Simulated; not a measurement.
# SrHfO3 (model cell, started as cubic perovskite with Hf in the octahedra): following an unstable mode, part 3 of 3

Wanted: the energy along a soft mode of SrHfO3 (model cell, started as cubic perovskite with Hf in the octahedra) and the structure at the end.

DFT PBEsol, scalar-relativistic, plane waves, PAW; PAW set soft_1.

So far. Step 5 (Energy along the mode, all amplitudes (two of the runs …): The lowest of the steps tried is at 0.45 Å, 31.3 meV/atom below the parent; the bottom of the well need not coincide with a step. Step 7 (The new phase in its own primitive cell): The largest force component left is 0.17 meV/Å and the pressure is -0.004 GPa, within the tolerances set. The cell now holds 13.51 Å³/atom. The relaxed cell has a = 5.715, c = 8.272 Å (conventional setting).

The structure was built from a prototype and need not be the compound's stable phase.

## 8. Modes of the new phase, k-mesh 6×6×6

A relaxed structure may still be a saddle point, so its zone-centre modes are computed. The response to a homogeneous field gives the Born charges and the dielectric tensor.

Input file input.yaml:

```yaml
crystal:
  lattice:
    - [-2.857465645, 2.857465645, 4.136156177]
    - [2.857465645, -2.857465645, 4.136156177]
    - [2.857465645, 2.857465645, -4.136156177]
  atoms:
    - { symbol: Sr, position: [0.25, 0.75, 0.5] }
    - { symbol: Sr, position: [0.75, 0.25, 0.5] }
    - { symbol: Hf, position: [0.0, 0.0, 0.0] }
    - { symbol: Hf, position: [0.5, 0.5, 0.0] }
    - { symbol: O, position: [0.3074625086, 0.8074625086, 0.1149250173] }
    - { symbol: O, position: [0.6925374914, 0.1925374914, 0.8850749827] }
    - { symbol: O, position: [0.25, 0.25, 0.0] }
    - { symbol: O, position: [0.75, 0.75, 0.0] }
    - { symbol: O, position: [0.1925374914, 0.3074625086, 0.5] }
    - { symbol: O, position: [0.8074625086, 0.6925374914, 0.5] }
kpoints:
  mp_grid: { grid: [6, 6, 6] }
hamiltonian:
  xc: pbesol
  pseudopotentials: { kind: paw, paw: { folder: soft_1 }, xc_functional: pbe }
scf:
  occupations: { method: fixed }
output:
  eigenvalues: true
phonons:
  method: dfpt
  dielectric: true
  rigid_motions: translations
```

Launch:

```
dft run input.yaml --threads 8 --pin off --max-ram 16384MiB --backend cpu --events-out ev --progress --plain --runs-dir out
```

Numbers of over 12 decimals in the logs are rounded to 6 here.

The log of the run:

```text
[...]
Crystal: 10 atoms, lattice volume = 135.089 Å³
Basis set: ecut = 420 eV, 2677 PW (Γ), exchange–correlation on 80×80×80 points (8 copies of the dense FFT grid, shifted against one another)
Bands: 65, of which v1, the nominal top of the filled ones, is band 54 counted from 1 (53 counted from 0)
Symmetry: 16 space group operations
k-points: 112 of 216 (irreducible under 1 space group operation, time reversal used)
[...]
SCF iter   1: F=—  HF=-41568.319275 eV  |F-HF|=—  |Δ(HF+E_count)|=         —  Δρ=9.20e-2  dr2=9.15e0  ethr=3.10e-3  ⟨swp⟩=5.3  Hψ=25156  notcnv=0  defer=820
[...]
SCF iter  13: F=-41565.943444 eV  HF=-41565.943444 eV  |F-HF|=6.55e-11  |Δ(HF+E_count)|=    0.00e0  Δρ=2.73e-7  dr2=7.90e-11  ethr=1.00e-12  ⟨swp⟩=19.7  Hψ=59054  notcnv=0
SCF 1 converged in 13 iterations: F = -41565.943444 eV  dr2 = 7.90e-11
[...]
NSCF: frozen V_eff on 4 k-points
DFPT response loops at Γ: preconditioner auto → none (the input reference at scf.mixing.eps_inf says where Resta's filter doesn't serve); β = 0.50; Broyden in place of MSR1
SCF converged after 13 iterations
Free energy (F): -41565.943444 eV
[...]
Internal energy: -41565.943444 eV  (E = F + TS)
E sigma→0 (E₀):  -41565.943444 eV
Fermi energy:    10.374402 eV
[...]
--- Band table (eV; the first three rows and the last of 112) ---
  k-point 0: bands = [... 50 lower, 10.2581, 10.3006, 10.3744, 10.3744, 14.4677, 14.4677, 14.8708, 15.3724, ... 7 higher]
  k-point 1: bands = [... 50 lower, 10.0816, 10.2010, 10.2422, 10.3199, 14.5448, 14.9896, 15.3741, 15.9381, ... 7 higher]
  k-point 2: bands = [... 50 lower, 9.8526, 10.1047, 10.1376, 10.3413, 14.7268, 16.0045, 16.2160, 16.6506, ... 7 higher]
  k-point 111: bands = [... 50 lower, 9.5665, 10.1799, 10.3143, 10.3143, 15.2441, 16.3317, 16.3317, 16.8612, ... 7 higher]
--- Phonons (Γ-DFPT): 8 representative perturbations + reference, on 112 of 216 k-points (Σ response iterations 36) ---
  k mesh reduced under 1 symmetry operation, with k and −k counted as one. Each operation leaves every solved perturbation unchanged. A smaller set is not considered because the run solves the response to a homogeneous field
  ASR residual: 2.021e-4 → 0.000e0 eV/Å²; symmetrization residual: 1.692e-5 eV/Å²
  ASR residual per site (eV/Å²): 1.46e-4 1.46e-4 3.29e-5 3.29e-5 1.61e-4 1.61e-4 2.02e-4 2.02e-4 1.61e-4 1.61e-4
  Γ frequencies (cm⁻¹): -79.51 -79.51 0.00 0.00 0.00 97.98 97.98 130.54 130.54 137.39 144.92 176.16 176.16 202.97 202.97 215.32 226.04 249.89 259.41 259.41 260.40 380.93 380.93 407.45 527.52 527.52 558.79 593.85 601.14 816.61
  ε∞ (high-frequency dielectric tensor):
        4.436440     0.000000    -0.000000
        0.000000     4.436440    -0.000000
        0.000000     0.000000     4.582622
  softest optical mode at Γ: -79.51 cm⁻¹; the repairs (sum rule, projections) moved no ω² at Γ by more than (3.47 cm⁻¹)²
  Born effective charges Z* (e; rows j = field, columns β = displacement):
    site 0:
         2.42397    0.00000   -0.00000
        -0.00000    2.42397   -0.00000
         0.00000    0.00000    2.74325
    site 1:
         2.42397    0.00000   -0.00000
        -0.00000    2.42397   -0.00000
         0.00000   -0.00000    2.74325
    site 2:
         5.67010   -0.40012    0.00000
         0.40012    5.67010   -0.00000
        -0.00000    0.00000    5.75298
    site 3:
         5.67010    0.40012    0.00000
        -0.40012    5.67010   -0.00000
        -0.00000   -0.00000    5.75298
    site 4:
        -3.14152    1.29247    0.00000
         1.29247   -3.14152    0.00000
        -0.00000   -0.00000   -1.95747
    site 5:
        -3.14152    1.29247    0.00000
         1.29247   -3.14152    0.00000
        -0.00000    0.00000   -1.95747
    site 6:
        -1.81103    0.00000    0.00000
        -0.00000   -1.81103    0.00000
        -0.00000   -0.00000   -4.58128
    site 7:
        -1.81103    0.00000    0.00000
        -0.00000   -1.81103   -0.00000
        -0.00000   -0.00000   -4.58128
    site 8:
        -3.14152   -1.29247    0.00000
        -1.29247   -3.14152   -0.00000
         0.00000   -0.00000   -1.95747
    site 9:
        -3.14152   -1.29247    0.00000
        -1.29247   -3.14152    0.00000
         0.00000   -0.00000   -1.95747
  Z* charge neutrality: 7.255e-5 e pre-enforcement
  k-mesh period / interband length: 34.3 Å / 1.55 Å = 22.15 at k = (0.0000, 0.0000, 0.0000), direct gap 4.093 eV — 14 or more, which is no proof of convergence
  optical modes at Γ without the LO–TO term, one row a degenerate level:
      ω (cm⁻¹)  modes    IR ((D/Å)²/amu)
        -79.51      2             0.0000
         97.98      2            29.2797
        130.54      2             0.0000
        137.39      1             0.0000
        144.92      1             4.0886
        176.16      2            42.5004
        202.97      2             0.2542
[...]
optical modes at Γ + LO–TO along q̂ = [1.0000, 0.0000, 0.0000]:
      ω (cm⁻¹)  modes    IR ((D/Å)²/amu)
[...]
optical modes at Γ + LO–TO along q̂ = [0.0000, 1.0000, 0.0000]:
      ω (cm⁻¹)  modes    IR ((D/Å)²/amu)
[...]
optical modes at Γ + LO–TO along q̂ = [0.0000, 0.0000, 1.0000]:
      ω (cm⁻¹)  modes    IR ((D/Å)²/amu)
[...]
226.04      1             0.0000
        249.89      1             0.0000
        259.41      2            36.1246
        260.40      1             0.0000
        380.93      2             0.0000
        396.16      1            13.5851
        407.45      1             0.0000
        527.52      2            66.7756
        593.85      1             0.0000
        601.14      1             0.0000
        726.62      1            81.5211
        816.61      1             0.0000
```

Elapsed: 6.1 min, on 8 threads of Intel Xeon at 2.70GHz, shared host; peak memory 4.1 GiB; 39 min of CPU time.

This step gave:

```yaml
sum_rule_residual_before_enforcement: 2.02e-4 eV/Å²
miss_of_the_charge_sum_rule: 7.25e-5 e
point_group: 4/mmm
highest_optical_mode_at_the_zone_centre_no_lo_to_term: 816.6 cm⁻¹
lowest_optical_zone_centre_mode: -79.51 cm⁻¹
mean_high_frequency_dielectric_constant: 4.485
largest_born_charge_third_of_the_trace: 5.698 e
top_of_the_zone_centre_spectrum_with_the_field: 816.6 cm⁻¹
```

Without the LO-TO term. Patterns of degenerate modes are one choice out of their space. Modes at Γ, with each element's share of the kinetic energy (negative means imaginary):

| mode | frequency (cm⁻¹) | symmetry | Sr % | Hf % | O % |
| --- | --- | --- | --- | --- | --- |
| 1 | -79.5 | Eg | 14 | 0 | 86 |
| 2 | -79.5 | Eg | 14 | 0 | 86 |
| 3 | 0.0 | acoustic | 28 | 57 | 15 |
| 4 | 0.0 | acoustic | 28 | 57 | 15 |
| 5 | 0.0 | acoustic | 28 | 57 | 15 |
| 6 | 98.0 | Eu | 60 | 9 | 31 |
| 7 | 98.0 | Eu | 60 | 9 | 31 |
| 8 | 130.5 | Eg | 85 | 0 | 15 |
| 9 | 130.5 | Eg | 85 | 0 | 15 |
| 10 | 137.4 | B2g | 100 | 0 | 0 |
| 11 | 144.9 | A2u | 72 | 23 | 5 |
| 12 | 176.2 | Eu | 7 | 55 | 37 |
| 13 | 176.2 | Eu | 7 | 55 | 37 |
| 14 | 203.0 | Eu | 4 | 35 | 61 |
| 15 | 203.0 | Eu | 4 | 35 | 61 |
| 16 | 215.3 | A2u | 0 | 19 | 81 |
| 17 | 226.0 | A1u | 0 | 100 | 0 |
| 18 | 249.9 | B1u | 0 | 0 | 100 |
| 19 | 259.4 | Eu | 0 | 42 | 57 |
| 20 | 259.4 | Eu | 0 | 42 | 57 |
| 21 | 260.4 | A1g | 0 | 0 | 100 |
| 22 | 380.9 | Eg | 1 | 0 | 99 |
| 23 | 380.9 | Eg | 1 | 0 | 99 |
| 24 | 407.4 | B2g | 0 | 0 | 100 |
| 25 | 527.5 | Eu | 0 | 1 | 99 |
| 26 | 527.5 | Eu | 0 | 1 | 99 |
| 27 | 558.8 | A2u | 0 | 1 | 99 |
| 28 | 593.9 | B1g | 0 | 0 | 100 |
| 29 | 601.1 | A2g | 0 | 0 | 100 |
| 30 | 816.6 | A2g | 0 | 0 | 100 |

Displacements in mode 1 (-79.5 cm⁻¹), the largest set to 1:
```
Sr1  0.04 -0.22  0.00
Sr2 -0.04  0.22  0.00
Hf3  0.00  0.00  0.00
Hf4  0.00  0.00  0.00
O5   0.00  0.00  0.48
O6   0.00  0.00 -0.48
O7  -0.17 -1.00  0.00
O8   0.17  1.00  0.00
O9   0.00  0.00  0.67
O10  0.00  0.00 -0.67
```

Displacements in mode 10 (137.4 cm⁻¹), the largest set to 1:
```
Sr1  0.00  0.00 -1.00
Sr2  0.00  0.00  1.00
Hf3  0.00  0.00  0.00
Hf4  0.00  0.00  0.00
O5  -0.08 -0.08  0.00
O6   0.08  0.08  0.00
O7   0.00  0.00  0.00
O8   0.00  0.00  0.00
O9   0.08 -0.08  0.00
O10 -0.08  0.08  0.00
```

Optical modes at the zone centre, without and with the macroscopic field of the longitudinal modes; each column is sorted by frequency, so a row need not hold one and the same mode. Modes with and without the field, by row:

| rank among optical modes | no field (cm⁻¹) | q along (1, 0, 0) (cm⁻¹) | q along (0, 0, 1) (cm⁻¹) |
| --- | --- | --- | --- |
| 1 | -79.5 | -79.5 | -79.5 |
| 2 | -79.5 | -79.5 | -79.5 |
| 3 | 98 | 98 | 98 |
| 4 | 98 | 127.5 | 98 |
| 5 | 130.5 | 130.5 | 130.5 |
| 6 | 130.5 | 130.5 | 130.5 |
| 7 | 137.4 | 137.4 | 137.4 |
| 8 | 144.9 | 144.9 | 150 |
| 9 | 176.2 | 176.2 | 176.2 |
| 10 | 176.2 | 202.8 | 176.2 |
| 11 | 203 | 203 | 203 |
| 12 | 203 | 215.3 | 203 |
| 13 | 215.3 | 224 | 226 |
| 14 | 226 | 226 | 249.9 |
| 15 | 249.9 | 249.9 | 259.4 |
| 16 | 259.4 | 259.4 | 259.4 |
| 17 | 259.4 | 260.4 | 260.4 |
| 18 | 260.4 | 380.2 | 380.9 |
| 19 | 380.9 | 380.9 | 380.9 |
| 20 | 380.9 | 380.9 | 396.2 |
| 21 | 407.4 | 407.4 | 407.4 |
| 22 | 527.5 | 527.5 | 527.5 |
| 23 | 527.5 | 558.8 | 527.5 |
| 24 | 558.8 | 593.9 | 593.9 |
| 25 | 593.9 | 601.1 | 601.1 |
| 26 | 601.1 | 697.5 | 726.6 |
| 27 | 816.6 | 816.6 | 816.6 |

Born charge (rows field, columns displacement) (e), principal values of the symmetric part by kind of site:

| atom | atoms with these values | low | middle | high | mean |
| --- | --- | --- | --- | --- | --- |
| Sr1 | 2 | 2.42 | 2.42 | 2.74 | 2.53 |
| Hf3 | 2 | 5.67 | 5.67 | 5.75 | 5.70 |
| O5 | 4 | -4.43 | -1.96 | -1.85 | -2.75 |
| O7 | 2 | -4.58 | -1.81 | -1.81 | -2.73 |

In full for O7:

```
-1.81  0.00  0.00
 0.00 -1.81  0.00
 0.00  0.00 -4.58
```

High-frequency dielectric tensor:

```
4.44 0.00 0.00
0.00 4.44 0.00
0.00 0.00 4.58
```

Transverse modes; imaginary modes are left out. Infrared lines, with heights relative to the strongest:

| position (cm⁻¹) | relative intensity |
| --- | --- |
| 98 | 44 |
| 130 | 0.0 |
| 137 | 0.0 |
| 145 | 6.1 |
| 176 | 64 |
| 203 | 0.4 |
| 215 | 82 |
| 226 | 0.0 |
| 250 | 0.0 |
| 259 | 54 |
| 260 | 0.0 |
| 381 | 0.0 |
| 407 | 0.0 |
| 528 | 100 |
| 559 | 54 |
| 594 | 0.0 |
| 601 | 0.0 |
| 817 | 0.0 |

Before it was imposed, the acoustic sum rule was missed by 2.0e-4 eV/Å² and the charge sum rule by 7.3e-5 e. Small misses are needed for a sound result but don't prove that mesh and cutoff are converged. The lowest optical mode is imaginary, 79.5i cm⁻¹, so the energy falls along it.

## 9. Results

```json
{"unstable mode of the parent": "q = (-0.5, -0.5, -0.5), 176i cm⁻¹", "depth at the lowest point sampled": "31.3 meV/atom", "largest atomic shift at that point": "0.45 Å", "space group reached (within 0.01 Å)": "I4/mcm", "energy gained over the parent (first relaxation, on the mesh of the frozen mode)": "38.2 meV/atom", "volume per atom, phase reached": "13.5 Å³", "gap on the k-mesh, phase reached": "4.09 eV", "lowest optical zone-centre mode, phase reached": "-79.5 cm⁻¹", "highest optical mode at the zone centre (no LO-TO term), phase reached": "817 cm⁻¹"}
```

What this shows: Along this mode the structure falls into I4/mcm, 38.2 meV/atom below the parent. At the parent's cell the well is 31.33 meV/atom deep on the steps tried, with its lowest point at a shift of 0.45 Å. Relaxing atoms and cell changes the gain by +6.89 meV/atom against the lowest step (energies at zero smearing). The new phase still has an imaginary mode at the zone centre of its cell, so it is a saddle point on the way to a lower structure. Of the 4 patterns followed to their end from this parent, this one ends 4.26 meV/atom above the lowest, Imma. Each path keeps the symmetry of its pattern, so a lower phase may lie along a pattern not tried. Spin-orbit coupling is left out, which can matter for the heavy elements here. The PAW files were made for PBE and serve the other functionals too. The starting cell was built on a prototype and not taken from a measurement, so the phase need not exist.

[Logs are printed without paths, hosts, clocks, repeated set-up lines and the standing remarks that a program may print on its own settings, such as how far it seeks lower states.]

[Hosts, paths, dates, database ids (printed as entryN), source tags and the programs' standing remarks are cut or masked in the printed files.]
